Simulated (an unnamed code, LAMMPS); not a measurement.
# Liquid dimethyl carbonate at 300 K (180 atoms): cheaper and dearer calculations compared, part 3 of 4

One fixed geometry of liquid dimethyl carbonate at 300 K (180 atoms) is solved on a ladder of settings. A setting counts as converged where the r.m.s. difference of forces stays under 1 % of the r.m.s. force.

unnamed code; Kohn-Sham DFT, PBE+D4, PAW (set soft_2), plane waves.

The cell: 45 C, 45 O and 90 H. The network of contacts between molecules at the start is that of the classical potential that made the cell. Only the Γ point is sampled, in a cell whose shortest periodic width is 13 Å.

So far. Step 5 (Charge -1 (smearing 0.025 eV, spin polarised)): Forces differ from the reference by 51 meV/Å r.m.s., 6.1 % of their size. It took 31 s and 16 cycles; the reference's time can't be set against it, since the two runs asked for unlike analyses. The charged cell sits on a uniform background, and 2 levels, counted over both spins, are partly filled, with a moment of 0.00 μB; smearing, self-interaction or a start without moments can each leave the charge so.

## Step 7: Functional HSE06+D4

HSE06 mixes in a quarter of exact exchange at short range, which counters self-interaction, at a higher cost. Besides, the parameters of the dispersion term change with the functional.

This step: Kohn-Sham DFT, HSE06+D4, PAW (set soft_2), plane waves (unnamed code).

File input.yaml:

```yaml
crystal:
  lattice:
    - [12.78752, 0.0, 0.0]
    - [0.0, 12.78752, 0.0]
    - [0.0, 0.0, 12.78752]
  atoms:
    [... the 180 atom lines of step 3 ...]
kpoints:
  mp_grid: { grid: [1, 1, 1] }
hamiltonian:
  xc: hse06
  dispersion: d4
scf:
  occupations: { method: fermi_dirac, width: 0.05 }
output:
  forces: true
  stress: true
  populations: true
  dos:
    method: { smearing: { sigma: 0.1 } }
    de: 0.1
    projected: { site_lists: { C: [C], H: [H], O: [O] } }
  eigenvalues: true
```

On the command line:

```
$ dft run input.yaml --threads 8 --pin off --max-ram 15872MiB --backend cpu --events-out ev --progress --plain --runs-dir out
```

Numbers of over 12 decimals in the logs are rounded to 6 here.

Log:

```text
Warning: output.stress: scf.convergence.dr2_threshold = 1e-7 eV (the SCF's general default) is looser than the 1.6e-9 eV advised for a printed stress (1e-10 eV for each atom of the cell: 180, of which 16 are counted). What an SCF threshold leaves in a stress goes as its square root, and in the free energy as the threshold itself, and one threshold admits the most on a small cell: [...]
Warning: output.stress: scf.exx.energy_threshold = 1e-6 eV is looser than the 1.6e-7 eV advised for a stress under a hybrid functional (1e-8 eV for each atom of the cell: 180, of which 16 are counted). Every SCF of the exchange loop can meet its threshold on dr2 while the loop round them stops early: [...]
[...]
Crystal: 180 atoms, lattice volume = 2091.024 Å³
Basis set: ecut = 420 eV, 40747 PW (Γ), exchange–correlation on 180×180×180 points (8 copies of the dense FFT grid, shifted against one another)
Bands: 450, of which v1, the nominal top of the filled ones, is band 270 counted from 1 (269 counted from 0)
Symmetry: 1 space group operations
[...]
k-points: 1
[...]
SCF iter   1: F=—  HF=-38243.340017 eV  |F-HF|=—  |Δ(HF+E_count)|=         —  Δρ=4.25e-3  dr2=3.46e-1  ethr=1.77e-3  ⟨swp⟩=16.0  Hψ=2354  notcnv=0
[...]
SCF iter   4: F=—  HF=-38243.337286 eV  |F-HF|=—  |Δ(HF+E_count)|=   2.28e-4  Δρ=4.81e-4  dr2=3.41e-3  ethr=6.19e-7  ⟨swp⟩=4.0  Hψ=1585  notcnv=0  defer=4
SCF iter   5: F=-38243.338111 eV  HF=-38243.338058 eV  |F-HF|=5.25e-5  |Δ(HF+E_count)|=   7.73e-4  Δρ=1.68e-4  dr2=3.50e-4  ethr=6.19e-7  ⟨swp⟩=5.0  Hψ=776  notcnv=0  defer=5
SCF 1 stopped early in 5 iterations: F = -38243.338111 eV  dr2 = 3.50e-4
[...]
Exchange kernel: α = 0.2500, screened, ω = 0.2079 Å⁻¹, Wigner–Seitz truncation, v(0) = 997.4644 eV·Å³, q-mesh 1×1×1, nearest image of the exchange supercell L = 12.79 Å, pair-density grid 64×64×64, without the augmentation charges, whose exchange is taken in its separable form (sized by the pseudopotential files, [...]
Frozen-core exchange: fock
SCF iter   1: F=—  HF=-38236.253041 eV  |F-HF|=—  |Δ(HF+E_count)|=         —  Δρ=7.62e-3  dr2=9.29e-1  ethr=6.48e-7  ⟨swp⟩=20.0  Hψ=2927  notcnv=3
[...]
SCF iter   6: F=—  HF=-38236.124959 eV  |F-HF|=—  |Δ(HF+E_count)|=   8.22e-3  Δρ=4.16e-4  dr2=3.37e-3  ethr=1.70e-7  ⟨swp⟩=6.0  Hψ=1141  notcnv=0  defer=3
SCF iter   7: F=-38236.123972 eV  HF=-38236.124011 eV  |F-HF|=3.97e-5  |Δ(HF+E_count)|=   9.48e-4  Δρ=7.91e-5  dr2=8.28e-5  ethr=1.70e-7  ⟨swp⟩=4.0  Hψ=1020  notcnv=0
SCF 2 stopped early in 7 iterations: F = -38236.123972 eV  dr2 = 8.28e-5
  Residual-converged pass: ⟨swp⟩=4.0  Hψ=1112  notcnv=0  max |occ|·‖R‖ = 5.1e-6 eV (tolerance 6.7e-6 eV)  dr2=8.32e-5  dr2_onsite=3.58e-6  max |Δocc| = 0.0e0
[...]
hybrid outer 1: dexx = +2.063e-1 eV, tail = 3.50e-4 eV
[...]
Frozen-core exchange: fock
SCF iter   1: F=—  HF=-38236.122334 eV  |F-HF|=—  |Δ(HF+E_count)|=         —  Δρ=7.20e-5  dr2=7.19e-5  ethr=3.24e-7  ⟨swp⟩=20.0  Hψ=1571  notcnv=1
[...]
SCF iter   5: F=—  HF=-38236.122320 eV  |F-HF|=—  |Δ(HF+E_count)|=   9.98e-9  Δρ=1.84e-6  dr2=4.76e-8  ethr=4.76e-11  ⟨swp⟩=7.0  Hψ=1174  notcnv=0  defer=24
SCF iter   6: F=-38236.122320 eV  HF=-38236.122320 eV  |F-HF|=1.83e-9  |Δ(HF+E_count)|=   1.29e-8  Δρ=5.60e-7  dr2=6.20e-9  ethr=8.14e-12  ⟨swp⟩=6.0  Hψ=856  notcnv=0  defer=14
SCF 3 converged in 6 iterations: F = -38236.122320 eV  dr2 = 6.20e-9
[...]
hybrid outer 2: dexx = +6.299e-6 eV, tail = 4.59e-8 eV, Δε = 1.90e-3 eV (about 2.67e-5 eV left of the loop's levels), ΔF = 1.25e-2 eV/Å (tail 8.35e-4)
hybrid SCF converged: 2 outer / 13 inner (+5 warm-up), last move |dexx| = 6.30e-6 eV, tail = 4.59e-8 eV
Stability not checked: this state was not tested for a lower state beside it, because the functional holds exact exchange (a hybrid, or Hartree-Fock), whose exchange loop this test does not read (fock_operator; see scf.lower_state_search)
Free energy (F): -38236.122320 eV
Frozen-core exchange: fock
[...]
Internal energy: -38236.122320 eV  (E = F + TS)
E sigma→0 (E₀):  -38236.122320 eV
Fermi energy:    0.388310 eV
[...]
Σ components = -38236.122320   (vs F -38236.122320, Δ=-7.28e-12)
--- Forces (eV/Å), atoms counted from 1 ---
  atom   1  C      0.92574318     0.09645502    -0.89474088
  atom   2  O     -1.33660693     1.14367365     0.84898572
  atom   3  C      0.50210795     0.24100961     0.31723491
  atom   4  O      0.27702682    -0.92315590     0.34739975
[...]
atom 180  H     -0.21841272    -0.50108136    -0.01614574
  max |Σ_I F_I| component: 5.09e-4 eV/Å
--- Stress (GPa, compression-positive) ---
       -3.426489      -0.747090      -0.130005
       -0.747090      -2.175835      -0.416703
       -0.130005      -0.416703      -2.632278
  P = ⅓ Tr σ = -2.7449 GPa (-27.449 kbar)
--- Band table (eV) ---
[...]
--- Löwdin populations: 180 sites ---
  site symbol       q [e]
     0      C      4.1999
     1      O      6.3115
     2      C      3.2398
[...]
179      H      0.7866
  spilling = 0.014295 (of n_electrons = 540.000000)
```

Wall time 3.9 min (8 threads of Intel Xeon Platinum 8488C (Sapphire Rapids), shared host); peak memory 7.3 GiB; 28 min of CPU time.

The program notes that the exchange threshold is loose for the stress and the SCF threshold is loose for the stress.

Forces differ from the reference by 338 meV/Å r.m.s., 40 % of their size; the pressure by -2.9 GPa and the gap by +1.7 eV. It took 3.9 min and 18 cycles; the reference's time can't be set against it, since the two runs asked for unlike analyses.

Numbers from this run:

```yaml
free_energy: -38236.1223 eV
free_energy_per_atom: -212.4229 eV/atom
scf_cycles: 18
pressure: -2.745 GPa
r_m_s_force_component: 0.9774 eV/Å
longest_force: 4.524 eV/Å
fermi_energy: 0.3883 eV
spacing_of_highest_filled_and_lowest_empty_level: 6.959 eV
spilling_of_the_projection: 0.0143
```

Length of the force by element and coordination:

```tsv
element	coordination	atoms	mean length of the force (eV/Å)	spread	least	most
C	all	45	1.94	0.743	0.469	4.11
C	3	15	1.95	0.651	0.641	3.01
C	4	30	1.94	0.785	0.469	4.11
H	all	90	0.975	0.498	0.193	2.32
O	all	45	1.96	0.955	0.441	4.52
O	1	15	2.16	0.886	0.897	4.30
O	2	30	1.86	0.972	0.441	4.52
```

Löwdin charges by element and coordination (they lack the spilled electrons, 0.043 e an atom on average):

```tsv
element	coordination	atoms	mean charge (e)	spread	least	most
C	all	45	0.114	0.454	-0.230	0.772
C	3	15	0.755	0.008	0.741	0.772
C	4	30	-0.207	0.0127	-0.230	-0.178
H	all	90	0.203	0.0142	0.168	0.233
O	all	45	-0.347	0.0789	-0.485	-0.271
O	1	15	-0.457	0.0156	-0.485	-0.437
O	2	30	-0.292	0.0145	-0.332	-0.271
```

Density of states as counts of states in windows of 1 eV (from the Fermi level), total and the larger projections:

```tsv
from (eV)	to (eV)	total	O p	C p	H s	C s
-18	-17	0.0	0.0	0.0	0.0	0.0
-17	-16	29.8	10.4	1.7	5.2	11.9
-16	-15	0.3	0.1	0.0	0.1	0.1
-15	-14	29.9	4.4	1.8	9.1	12.6
-14	-13	0.0	0.0	0.0	0.0	0.0
-13	-12	1.9	0.5	0.5	0.3	0.3
-12	-11	30.0	8.8	7.0	5.1	4.5
-11	-10	30.6	14.6	11.1	2.2	0.4
-10	-9	57.2	30.2	16.1	3.9	0.7
-9	-8	34.2	11.2	14.9	6.9	0.2
-8	-7	56.1	24.8	20.0	8.4	0.4
-7	-6	35.3	9.4	16.8	8.1	0.0
-6	-5	52.7	18.7	17.6	12.9	0.2
-5	-4	53.4	43.0	4.2	5.3	0.1
-4	-3	38.7	32.1	2.9	3.2	0.1
-3	3	0.0	0.0	0.0	0.0	0.0
3	4	7.5	1.1	2.1	1.6	0.8
4	5	44.1	9.3	15.9	6.5	2.9
```

Between -26 and -18 eV lie 60 more states.

The stored curve holds about 510 of the 540 electrons; the rest, give or take the few that broadening carries across the Fermi level, lie in deeper levels below its range.

The levels nearest the highest filled one (over half full), pooled over k-points and spins:

```tsv
level less the highest filled one (eV)	occupation
-0.273	2
-0.237	2
-0.180	2
-0.148	2
-0.0771	2
0	2
6.96	0
7.27	0
7.37	0
7.46	0
7.49	0
7.58	0
```

## Step 8: With hamiltonian.xc = "r2scan" and scf.n_extra_bands = 16

The meta-GGA r2SCAN uses the kinetic energy density as well as the density and its gradient. Changed here: hamiltonian.xc = "r2scan" and scf.n_extra_bands = 16.

This step: Kohn-Sham DFT, r2SCAN+D4, PAW (set soft_2), plane waves (unnamed code).

input.yaml, the sections that differ from step 7:

```yaml
hamiltonian:
  xc: r2scan
  dispersion: d4
scf:
  occupations: { method: fermi_dirac, width: 0.05 }
  n_extra_bands: 16
output:
  forces: true
  stress: true
  populations: true
  dos:
    method: { smearing: { sigma: 0.08 } }
    de: 0.1
    projected: { site_lists: { C: [C], H: [H], O: [O] } }
  eigenvalues: true
# crystal, kpoints: as in step 7
```

Log:

```text
[...]
Crystal: 180 atoms, lattice volume = 2091.024 Å³
Basis set: ecut = 500 eV, 52923 PW (Γ), exchange–correlation on 384×384×384 points (64 copies of the dense FFT grid, shifted against one another)
Bands: 286, of which v1, the nominal top of the filled ones, is band 270 counted from 1 (269 counted from 0)
Symmetry: 1 space group operations
[...]
k-points: 1
[...]
SCF iter   1: F=—  HF=-38327.628067 eV  |F-HF|=—  |Δ(HF+E_count)|=         —  Δρ=7.85e-3  dr2=1.15e0  dr2_τ=1.40e1  ethr=1.77e-3  ⟨swp⟩=8.0  Hψ=1583  notcnv=0
[...]
SCF iter  10: F=—  HF=-38325.778729 eV  |F-HF|=—  |Δ(HF+E_count)|=   2.27e-6  Δρ=4.25e-6  dr2=3.70e-7  dr2_τ=4.70e-8  ethr=2.10e-10  ⟨swp⟩=2.0  Hψ=543  notcnv=0  defer=12
SCF iter  11: F=-38325.778729 eV  HF=-38325.778729 eV  |F-HF|=8.95e-8  |Δ(HF+E_count)|=   3.21e-7  Δρ=1.08e-6  dr2=3.23e-8  dr2_τ=2.39e-9  ethr=1.85e-11  ⟨swp⟩=11.0  Hψ=1665  notcnv=0
SCF 1 converged in 11 iterations: F = -38325.778729 eV  dr2 = 3.23e-8
[...]
SCF converged after 11 iterations
Free energy (F): -38325.778729 eV
[...]
Internal energy: -38325.778729 eV  (E = F + TS)
E sigma→0 (E₀):  -38325.778729 eV
Fermi energy:    0.703730 eV
[...]
Σ components = -38325.778729   (vs F -38325.778729, Δ=0.00e0)
--- Forces (eV/Å), atoms counted from 1 ---
  atom   1  C      1.15779913     0.15099650    -1.11876743
  atom   2  O     -1.30035035     0.74864562     1.06387638
  atom   3  C      0.48010400     0.20546417     0.28397029
  atom   4  O      0.30178750    -0.40560719     0.06589746
[...]
atom 180  H     -0.20346367    -0.49513784     0.00009550
  max |Σ_I F_I| component: 1.54e-4 eV/Å
--- Stress (GPa, compression-positive) ---
       -2.341232      -0.842218      -0.077802
       -0.842218      -1.206924      -0.273878
       -0.077802      -0.273878      -1.775882
  P = ⅓ Tr σ = -1.7747 GPa (-17.747 kbar)
--- Band table (eV) ---
[...]
--- Löwdin populations: 180 sites ---
  site symbol       q [e]
     0      C      4.2003
     1      O      6.3063
     2      C      3.2526
[...]
179      H      0.7877
  spilling = 0.014009 (of n_electrons = 540.000000)
```

Run time: 30 s. Hardware: 8 threads; peak memory 5.1 GiB; 3.6 min of CPU time.

Forces differ from the reference by 207 meV/Å r.m.s., 24 % of their size; the pressure by -1.9 GPa and the gap by +0.62 eV. It took 30 s and 11 cycles; the reference's time can't be set against it, since the two runs asked for unlike analyses.

## Step 9: What each setting buys

Differences are against the plane-wave reference (Kohn-Sham DFT, PBE+D4, PAW (set soft_2), plane waves), whose r.m.s. force component is 0.848 eV/Å. Energies are set beside the reference only for runs with its functional, potentials and electron count. The program adds a Pulay correction for the finite basis to its stress, so pressure follows the cutoff otherwise than in a code without one. Times are for 8 threads of Intel Xeon Platinum 8488C (Sapphire Rapids), shared host. The reference's time includes ELF and grids, which some other runs skip.

```tsv
run	Δ force, r.m.s. (meV/Å)	share of r.m.s. force (%)	Δ energy (meV/atom)	Δ pressure (GPa)	Δ gap (eV)	cycles	time	host memory (GiB)
reference	-	-	-	-	-	10	17 s	2.9
norm-conserving potentials (1240 eV)	17.7	2.09	-	-0.0436	9.0e-4	13	77 s	11
charge -1 (smearing 0.025 eV, spin polarised)	51.4	6.06	-	-	-	16	31 s	4.6
cutoff 200 eV	922	109	2199	0.710	-0.111	11	10 s	1.3
functional HSE06+D4	338	39.8	-	-2.90	1.65	18	3.9 min	7.3
hamiltonian.xc = "r2scan" and scf.n_extra_bands = 16	207	24.4	-	-1.93	0.624	11	30 s	5.1
```

## Step 10: The reference in detail

The comparisons rest on this run, so its electronic structure is set out here.

Neighbours are counted within 1.34 Å (H-C), 1.73 Å (C-O).

Length of the force by element and coordination:

```tsv
element	coordination	atoms	mean length of the force (eV/Å)	spread	least	most
C	all	45	1.90	0.723	0.517	4.01
C	3	15	1.82	0.639	0.604	2.96
C	4	30	1.93	0.759	0.517	4.01
H	all	90	0.922	0.469	0.198	2.12
O	all	45	1.33	0.776	0.271	3.44
O	1	15	1.21	0.697	0.361	2.96
O	2	30	1.39	0.807	0.271	3.44
```

Löwdin charges by element and coordination (they lack the spilled electrons, 0.042 e an atom on average):

```tsv
element	coordination	atoms	mean charge (e)	spread	least	most
C	all	45	0.0835	0.435	-0.247	0.715
C	3	15	0.699	0.0085	0.683	0.715
C	4	30	-0.224	0.0127	-0.247	-0.195
H	all	90	0.202	0.014	0.168	0.232
O	all	45	-0.321	0.0796	-0.458	-0.245
O	1	15	-0.431	0.0152	-0.458	-0.411
O	2	30	-0.266	0.0142	-0.304	-0.245
```

States in the cell by windows of 1 eV, zero at the Fermi level; the larger projections on atomic orbitals stand beside the total:

```tsv
from (eV)	to (eV)	total	O p	C p	H s	O s	C s
-18	-16	0.0	0.0	0.0	0.0	0.0	0.0
-16	-15	7.7	2.8	0.5	1.3	0.0	3.0
-15	-14	22.3	7.9	1.4	3.8	0.1	8.8
-14	-13	23.0	3.5	1.5	6.9	1.1	9.6
-13	-12	7.0	1.1	0.5	2.1	0.4	2.9
-12	-11	0.0	0.0	0.0	0.0	0.0	0.0
-11	-10	29.7	7.5	7.3	5.9	3.5	4.9
-10	-9	30.5	13.7	11.3	2.6	1.9	0.5
-9	-8	56.3	28.3	17.2	4.0	5.0	0.6
-8	-7	44.5	14.8	18.7	8.6	1.5	0.3
-7	-6	52.0	21.2	19.5	8.3	2.0	0.4
-6	-5	42.9	12.2	19.2	9.9	1.0	0.1
-5	-4	44.2	18.0	13.0	9.7	2.4	0.2
-4	-3	70.6	58.3	4.7	6.6	0.1	0.1
-3	-2	19.4	17.0	1.1	1.0	0.0	0.1
-2	2	0.0	0.0	0.0	0.0	0.0	0.0
2	3	8.0	2.0	2.9	1.2	0.2	0.7
3	4	44.4	10.4	16.2	6.3	1.1	3.0
4	5	31.9	1.8	6.9	7.4	1.4	3.3
```

The curve was stored every 0.10 eV, coarse against its broadening of 0.08 eV, so these counts are rough.

Between -26 and -18 eV lie 90 more states.

The levels nearest the highest filled one (over half full), pooled over k-points and spins:

```tsv
level less the highest filled one (eV)	occupation
-0.248	2
-0.232	2
-0.147	2
-0.0945	2
-0.0799	2
0	2
5.30	0
5.40	0
5.53	0
5.59	0
5.76	0
5.81	0
```

Electrostatic potential energy in the ac plane at fractional y = 0.002, with atoms of O and C and H within 0.2 Å of it. With pseudopotentials it is smooth inside the atoms' cores, unlike the true potential.

Ten even steps from '0' (-47 eV) to '9' (5 eV), each cell a mean:
```
213899999999999999999998888999999987
667999999999876789999987889999999987
689999999998501589999864689999999754
899999999998533799999710168899998666
999999999996378999999842222589999999
999999999999999999999998300279999999
999999999999999999999998743689999999
999998435999999999999999998999999999
999997202899999999999999999997799999
999998623689999999835899999998799999
999998400279999998646899999999999999
999999621689999985002789999999999999
999999844899999987213213899999999999
999999988999999999886102799999999999
999999999999999999986326899999999999
779999999999999997431004899999999999
348999999999999994002225679999999877
489999999999999998568888679999998510
389999999999999999999987779999998400
225999999999999999999985468999999865
002899999999999999999997679999999985
247999999999999999999999999999755642
178999999999999999999999999998300100
335999999999999999999999999999734643
```
Columns run along a (12.8 Å; values clipped at the 3rd and 97th percentile), rows up along c (12.8 Å). Atoms in or near the plane, at fractional coordinates: O at (0.64, 0.84), C at (0.72, 0.77), C at (0.60, 0.34), O at (0.62, 0.44), C at (0.53, 0.50), H at (0.54, 0.59), C at (0.22, 0.55), C at (0.96, 0.24), O at (0.03, 0.14), C at (0.97, 0.06), O at (0.87, 0.05), H at (0.02, 0.31), H at (0.34, 0.81).

[end of part 3 of 4]

[Logs are printed without paths, hosts, clocks, repeated set-up lines and the standing remarks that a program may print on its own settings, such as how far it seeks lower states.]

[Hosts, paths, dates, database ids (printed as entryN), source tags and the programs' standing remarks are cut or masked in the printed files.]
